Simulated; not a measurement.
# A thicker film of BaTe (001) from two thinner ones

In a field along its normal an insulating film takes a dipole p. Written as a length, p/(ε₀AE), it should grow by 1 − 1/ε for each ångström added.

How it was computed: unnamed code, plane waves with PAW datasets (the program's set soft_2), PBEsol; rocksalt films relaxed at a bulk in-plane lattice constant near the measured one, then held in weak fields of both signs with a dipole correction (A is the cell's area, E the outer field).

```
    run  distance between the outer atoms (Å)  p/(ε₀AE) (Å)
3 units                                 6.926         9.156
5 units                                13.858        14.967
8 units                                24.248             ?
```

Q: Estimate the withheld value from the rows shown.

Two rows fix a line: slope = (14.967 − 9.156) / (13.858 − 6.926) = 0.8383, intercept 3.3499. That slope means ε = 1/(1 − 0.8383) = 6.18. At 24.248 it gives 0.8383 × 24.248 + 3.3499 = 23.677 Å, beyond the rows fitted. Rounding of the rows alone allows about ±0.004 Å there; two rows can't show whether the line holds.

The run itself gives 23.687 Å: a miss of +0.010 Å, or 0.0 % of the value. The length is met to within 1 %, though ε is more sensitive than the length: the two thickest films give ε = 6.22.

Caveats: This is the electronic response alone. A unit is one step of the cut along the normal (a plane, a pair of planes or a cell), and the layers relax along it, away from their bulk spacing where the functional's lattice constant differs from the one held.

Wall times in the study that this comes from, which may hold more runs than are used here (PBEsol, BaTe, k-mesh 6×6×1, cutoff 420 eV), all on 4 threads of Arm Neoverse V1, shared host:

| run | atoms | runs | wall time |
| --- | --- | --- | --- |
| relaxation of atoms | 6 | 3 | 28 to 29 s each |
| SCF | 6 | 3 | 10 to 12 s each |
| relaxation of atoms | 10 | 3 | 67 to 72 s each |
| SCF | 10 | 3 | 29 to 31 s each |
| relaxation of atoms | 16 | 3 | 2.8 to 3.3 min each |
| SCF and DOS | 16 | 1 | 72 s |
| SCF | 16 | 2 | 76 to 77 s each |

[Logs are printed without paths, hosts, clocks, repeated set-up lines and the standing remarks that a program may print on its own settings, such as how far it seeks lower states.]
